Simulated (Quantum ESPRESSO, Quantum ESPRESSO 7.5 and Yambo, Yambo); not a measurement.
**Te2Mo (2H monolayer): Bethe-Salpeter spectra with Yambo**

Aim: the absorption spectrum of Te2Mo (2H monolayer) with electron-hole interaction, and what each part of the kernel does.

Method: PBE and many-body steps on it, plane waves, in Quantum ESPRESSO 7.5 and Yambo 5.3.0.

## 1. Set-up

The cell holds 3 atoms: 1 Mo and 2 Te. Its edges and angles: a = 3.560 Å, b = 3.560 Å, c = 17.000 Å, α = 90.0°, β = 90.0°, γ = 120.0°. Vacuum lies along c.

Structure file:

```cif
data_structure
_symmetry_space_group_name_H-M 'P 1'
_symmetry_Int_Tables_number 1
_cell_length_a 3.5600
_cell_length_b 3.5600
_cell_length_c 17.0000
_cell_angle_alpha 90.000
_cell_angle_beta 90.000
_cell_angle_gamma 120.000
_cell_volume 186.58
loop_
_atom_site_label
_atom_site_type_symbol
_atom_site_fract_x
_atom_site_fract_y
_atom_site_fract_z
_atom_site_occupancy
Mo1 Mo 0.33333 0.66667 0.50000 1
Te2 Te 0.66667 0.33333 0.60652 1
Te3 Te 0.66667 0.33333 0.39348 1
```

The structure was relaxed with PBE. The runs that relaxed it are not among those shown. Spin-orbit coupling is left out unless a step names it.

## 2. Empty states on the mesh, 6×6×1 mesh, 118 bands

This step: Quantum ESPRESSO 7.5; DFT, PBE, plane waves, norm-conserving pseudopotentials.

The sums over transitions need many empty states on a uniform mesh; this step solves for them.

pw.in reads:

```
&control
  calculation = 'nscf'
  prefix = 'x'
  outdir = 'o'
  pseudo_dir = 'pseudo'
/
&system
  ibrav = 0
  nat = 3
  ntyp = 2
  ecutwfc = 88.0
  nbnd = 118
  force_symmorphic = .true.
/
&electrons
  conv_thr = 1e-9
  electron_maxstep = 80
  diago_full_acc = .true.
  diago_thr_init = 5e-6
/
ATOMIC_SPECIES
  Mo 95.95 Mo.upf
  Te 127.6 Te.upf
CELL_PARAMETERS angstrom
  3.5599692558 0.0000000001 0.0000000000
  -1.7799846279 3.0830238122 0.0000000000
  0.0000000000 0.0000000000 17.0000000000
ATOMIC_POSITIONS crystal
  Mo 0.3333333333 0.6666666667 0.5000000000
  Te 0.6666666667 0.3333333333 0.6065206776
  Te 0.6666666667 0.3333333333 0.3934793224
K_POINTS automatic
  6 6 1 0 0 0
```

Launch:

```
> OMP_NUM_THREADS=1 mpirun -n 4 pw.x -nk 4 -in pw.in > pw.out
```

Output:

```text
Program PWSCF v.7.5 starts

     This program is part of the open-source Quantum ESPRESSO suite
     for quantum simulation of materials; please cite
         "P. Giannozzi et al., J. Phys.:Condens. Matter 21 395502 (2009);
         "P. Giannozzi et al., J. Phys.:Condens. Matter 29 465901 (2017);
         "P. Giannozzi et al., J. Chem. Phys. 152 154105 (2020);
     in publications or presentations arising from this work. More details at

     Atomic positions and unit cell read from directory:
     o/x.save/

     Message from routine setup:
[...]
22.8169  22.8641  23.1568  23.3337  23.8120  24.4436  24.6500  24.9329
     [... 3 further rows ...]
    32.2340  32.4693  32.5993  32.6316  33.1524  33.1892  33.5555  33.9014
    34.0526  34.2135  34.5843  34.7701  35.1598  35.3265

          k = 0.0000-0.5774 0.0000 ( 17560 PWs)   bands (ev):

     [... further k-points ...]

     highest occupied, lowest unoccupied level (ev):     2.6119    3.6828

     XML data file, pseudopotentials, collected wavefunctions

=------------------------------------------------------------------------------=
   JOB DONE.
=------------------------------------------------------------------------------=
```

Elapsed: 48 s, on 4 MPI ranks of Arm Neoverse V2, shared host; peak memory 1.1 GiB.

Numbers from this step:

| Quantity | Value |
| --- | --- |
| gap | 1.071 eV |
| k of the valence top | 0.3333, 0.3333, 0 |
| k of the conduction bottom | 0.3333, 0.3333, 0 |
| least direct gap | 1.071 eV |
| k points computed | 7 |
| lowest point of the top converged band, above the valence top | 32.00 eV |

On this mesh the gap is 1.071 eV.

The density comes from a self-consistent run that is not shown.

## 3. Conversion and set-up

This step: Yambo 5.3.0; conversion and set-up on PBE, plane waves, norm-conserving pseudopotentials.

The states are converted to the many-body program's format and the q mesh is built.

Launch:

```
> (cd o/x.save; p2y > p2y.log; mv SAVE ../..); yambo > setup.log
```

Output:

```text
 Yambo, version 5.3.0

 [02] CORE Variables Setup
 =========================

  [02.01] Unit cells
  ==================

  Cell kind             :  HCP
  Atoms in the cell     :  Mo  Te
  number of Mo atoms    :  1
  number of Te atoms    :  2

  List of atomic masses
  Mass of Mo    :  95.95000
  Mass of Te    :  127.6000

  List of atomic coordinates    : [cc]
  Mo1       : -0.33637E-09   3.8840       16.063      order 1
  Te1       :   3.36368   1.94202  19.48469  order 2
  Te2       :   3.36368   1.94202  12.64066  order 3

[...]
BZ  Q-points                                      :   36

 K/Q-points units:
 rlu = crystal or reduced units; cc = cartesian coordinates; iku = interal k-units

 Q [1]          [rlu]:  0.000000  0.000000  0.000000
 Q [2]          [rlu]: -0.85027E-17  0.16667       0.0000
 Q [3]          [rlu]: -0.17005E-16  0.33333       0.0000
 Q [4]          [rlu]:  0.25508E-16 -0.50000       0.0000
 Q [5]          [rlu]:  0.166667  0.166667  0.000000
 Q [6]          [rlu]:  0.166667  0.333333  0.000000
 Q [7]          [rlu]:  0.333333  0.333333  0.000000

  [03.01] X indexes
  =================

   [03.01.01] Sigma indexes
   ========================

 [06] Game Over & Game summary
```

## 4. Screening and self-energy, 6×6×1 mesh, 118 bands, screening to 108.8 eV

G0W0 replaces the xc potential by the self-energy, built once from these orbitals. Only a window of levels is corrected, while the sums run over the empty bands that the input names.

This step: G0W0 on PBE, plane waves, norm-conserving pseudopotentials.

gw1.in reads:

```
HF_and_locXC
gw0
dyson
ppa
em1d
rim_cut
rim_w
RandQpts= 3000000
RandGvec= 100 RL
CUTGeo= "slab z"
RandGvecW= 9 RL
EXXRLvcs= 88 Ry
VXCRLvcs= 352 Ry
Chimod= "HARTREE"
% BndsRnXp
 1 | 118 |
%
NGsBlkXp= 8 Ry
% LongDrXp
 1 | 1 | 0 |
%
% GbndRnge
 1 | 118 |
%
DysSolver= "n"
ExtendOut
PPAPntXp= 27.21138 eV
% QPkrange
 7 | 7 | 30 | 33 |
 1 | 1 | 30 | 33 |
%
```

Launch:

```
> OMP_NUM_THREADS=2 mpirun -n 2 yambo -F gw1.in -J gw1 -C gw1 > gw1.log
```

Output:

```text
 Yambo, version 5.3.0

 [02] CORE Variables Setup
 =========================

  [... cell, symmetries and grids as in the set-up ...]

  [02.05] Energies & Occupations
  ==============================

  [X] === General ===
  [X] Electronic Temperature                        :  0.000000  0.000000 [eV K]
  [X] Bosonic    Temperature                        :  0.000000  0.000000 [eV K]
  [X] Finite Temperature mode                       : no
  [X] El. density                                   :  0.33229E+24 [cm-3]
[...]
QP @ state[ 1 ] b range                          :   30   33
  QP @ state[ 2 ] K range                          :   7   7
  QP @ state[ 2 ] b range                          :   30   33
  GF energies kind                                 : Perdew, Burke & Ernzerhof(X)+Perdew, Burke & Ernzerhof(C)
  GF WF`s kind                                     : Perdew, Burke & Ernzerhof(X)+Perdew, Burke & Ernzerhof(C)
  Xs energies kind                                 : Perdew, Burke & Ernzerhof(X)+Perdew, Burke & Ernzerhof(C)
  Xs WF`s kind                                     : Perdew, Burke & Ernzerhof(X)+Perdew, Burke & Ernzerhof(C)

 [14] Game Over & Game summary
```

Numbers from this step:

```
G0W0 gap on the points computed              : 1.747 eV
starting gap on the mesh                     : 1.071 eV
k of the valence top                         : 0.3333, 0.3333, 0
k of the conduction bottom                   : 0.3333, 0.3333, 0
least direct G0W0 gap on the computed points : 1.747 eV
```

The gap on the mesh goes from 1.07 eV to 1.75 eV, a correction of +0.68 eV.

The gap opens by 0.676 eV; the next steps shift the empty bands rigidly by 0.676 eV.

## 5. Empty states on the mesh, 6×6×1 mesh, 53 bands

This step: Quantum ESPRESSO 7.5; DFT, PBE, plane waves, norm-conserving pseudopotentials.

pw.in: that of step 2 with these lines changed.

```diff
@@ -11,3 +11,3 @@
   ecutwfc = 88.0
-  nbnd = 118
+  nbnd = 53
   force_symmorphic = .true.
```

Launch:

```
> OMP_NUM_THREADS=1 mpirun -n 4 pw.x -nk 4 -in pw.in > pw.out
```

Output:

```text
[banner, memory and clock lines left out]
Program PWSCF v.7.5 starts

     Atomic positions and unit cell read from directory:
     o/x.save/

     Message from routine setup:
     using ibrav=0 with symmetry is DISCOURAGED, use correct ibrav instead

     G-vector sticks info

     bravais-lattice index     =            0
     lattice parameter (alat)  =       6.7274  a.u.
     unit-cell volume          =    1259.1244 (a.u.)^3
     number of atoms/cell      =            3
     number of atomic types    =            2
     number of electrons       =        62.00
[...]
14.9448  15.2774  15.4670  16.0130  17.1482

          k =-0.0000 0.3849 0.0000 ( 17540 PWs)   bands (ev):

  -156.5634-156.5634-106.6118-106.6118-106.6117-106.6117-106.5419-106.5418
[...]
4.3206   5.2185   6.1570   8.0790   8.3896   8.6974   9.2939   9.5570
    10.4342  11.0094  12.2938  12.3963  12.7609  13.5497  14.2733  14.5137
    14.8864  15.6550  16.0880  16.1180  16.2302

          k = 0.0000-0.5774 0.0000 ( 17560 PWs)   bands (ev):

     [... further k-points ...]

     highest occupied, lowest unoccupied level (ev):     2.6119    3.6828

     XML data file, pseudopotentials, collected wavefunctions
```

Elapsed: 12 s, on 4 MPI ranks; peak memory 0.77 GiB; 47 s of CPU time.

This step gave:

```yaml
gap: 1.071 eV
k_of_the_valence_top: 0.3333, 0.3333, 0
k_of_the_conduction_bottom: 0.3333, 0.3333, 0
least_direct_gap: 1.071 eV
k_points_computed: 7
lowest_point_of_the_top_converged_band_above_the_valence_top: 12.42 eV
```

On this mesh the gap is 1.071 eV.

## 6. Conversion and set-up

This step: Yambo 5.3.0; conversion and set-up on PBE, plane waves, norm-conserving pseudopotentials.

Launch:

```
> (cd o/x.save; p2y > p2y.log; mv SAVE ../..); yambo > setup.log
```

Output:

```text
 Yambo, version 5.3.0

 [02] CORE Variables Setup
 =========================

  [02.01] Unit cells
  ==================

  Cell kind             :  HCP
  Atoms in the cell     :  Mo  Te
  number of Mo atoms    :  1
  number of Te atoms    :  2

  List of atomic masses
  Mass of Mo    :  95.95000
  Mass of Te    :  127.6000

  List of atomic coordinates    : [cc]
  Mo1       : -0.33637E-09   3.8840       16.063      order 1
  Te1       :   3.36368   1.94202  19.48469  order 2
  Te2       :   3.36368   1.94202  12.64066  order 3

[...]
BZ  Q-points                                      :   36

 K/Q-points units:
 rlu = crystal or reduced units; cc = cartesian coordinates; iku = interal k-units

 Q [1]          [rlu]:  0.000000  0.000000  0.000000
 Q [2]          [rlu]: -0.85027E-17  0.16667       0.0000
 Q [3]          [rlu]: -0.17005E-16  0.33333       0.0000
 Q [4]          [rlu]:  0.25508E-16 -0.50000       0.0000
 Q [5]          [rlu]:  0.166667  0.166667  0.000000
 Q [6]          [rlu]:  0.166667  0.333333  0.000000
 Q [7]          [rlu]:  0.333333  0.333333  0.000000

  [03.01] X indexes
  =================

   [03.01.01] Sigma indexes
   ========================

 [06] Game Over & Game summary
```

(Part 1 of 5 ends here.)

[Paths, hosts, dates, memory and timing lines, banners, echoed tables and standing remarks are left out of the program output.]

[Logs are printed without paths, hosts, clocks, repeated set-up lines and the standing remarks that a program may print on its own settings, such as how far it seeks lower states.]

[Runs of the session that timed out or met a known fault of the program may be left out.]

[Hosts, paths, dates, database ids (printed as entryN), source tags and the programs' standing remarks are cut or masked in the printed files.]
